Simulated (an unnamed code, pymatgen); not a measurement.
## What does LiW2 look like in a diffractometer?

```
sample
1.0
    7.5074975000     0.0000000000     0.0000000000
    0.0000000000     7.5074975000     0.0000000000
    0.0000000000     0.0000000000     7.5074975000
W Li
16 8
Direct
0.37500000 0.12500000 0.37500000
0.87500000 0.87500000 0.12500000
0.62500000 0.87500000 0.37500000
0.12500000 0.12500000 0.12500000
0.37500000 0.62500000 0.87500000
0.87500000 0.37500000 0.62500000
0.62500000 0.37500000 0.87500000
0.12500000 0.62500000 0.62500000
0.87500000 0.12500000 0.87500000
0.37500000 0.87500000 0.62500000
0.12500000 0.87500000 0.87500000
0.62500000 0.12500000 0.62500000
0.87500000 0.62500000 0.37500000
0.37500000 0.37500000 0.12500000
0.12500000 0.37500000 0.37500000
0.62500000 0.62500000 0.12500000
0.25000000 0.75000000 0.25000000
0.00000000 0.00000000 0.50000000
0.25000000 0.25000000 0.75000000
0.00000000 0.50000000 0.00000000
0.75000000 0.75000000 0.75000000
0.50000000 0.00000000 0.00000000
0.75000000 0.25000000 0.25000000
0.50000000 0.50000000 0.50000000
```

A made-up structure: cell and coordinates come from a PBE relaxation of a made-up starting structure.

Give the powder pattern for neutrons of λ = 2.52 Å, 2θ from 5° to 120° (lines of intensity 1 or more; isotropic B of 0.75 Å² (W) and 1.4 Å² (Li)).

```tsv
2θ (°)	d (Å)	I	hkl
33.799	4.3345	100.0	111
56.680	2.6543	5.3	220
67.647	2.2636	29.5	311
71.096	2.1672	68.2	222
84.339	1.8769	57.8	400
94.035	1.7223	58.6	331
110.613	1.5325	4.5	422
```

The strongest lines are 111 at 33.80°, 222 at 71.10° and 331 at 94.03°. These are simulated lines (pymatgen; kinematic powder neutron diffraction, constant wavelength, bound coherent scattering lengths of natural elements, Lorentz factor 1/(sin² θ cos θ), nuclear scattering alone).

Intensity goes as |F|² × multiplicity × Lorentz factor, with F = Σ b exp(−B s²) × Σ exp 2πi(hx + ky + lz) over the elements, s = sin θ/λ (b in fm):

| hkl | s (Å⁻¹) | W: b·T × phase sum | Li: b·T × phase sum | abs F | m | L | I |
| --- | --- | --- | --- | --- | --- | --- | --- |
| 111 | 0.115 | 4.81 × (5.66-5.66i) | -1.86 × (-4.00+4.00i) | 49.0 | 8 | 12.4 | 100.0 |
| 220 | 0.188 | 4.73 × (0.00) | -1.81 × (8.00) | 14.5 | 12 | 5.0 | 5.3 |
| 400 | 0.266 | 4.61 × (-16.00) | -1.72 × (8.00) | 87.5 | 6 | 3.0 | 57.8 |

For 111, |F| is 53 % of what all atoms in phase would give; for 220 it is 16 %.

Run times and hardware (LiW2), all on 4 threads of Arm Neoverse V1, shared host:

| program | run | level | atoms | k-mesh | cutoff | wall time |
| --- | --- | --- | --- | --- | --- | --- |
| pymatgen | neutron powder pattern | – | – | – | – | 1.7 s |
| unnamed code | cell relaxation | PBE | 6 | 6×6×6 | 420 eV | 6.7 s |

[Logs are printed without paths, hosts, clocks, repeated set-up lines and the standing remarks that a program may print on its own settings, such as how far it seeks lower states.]

[A formula made up here can match a known compound.]
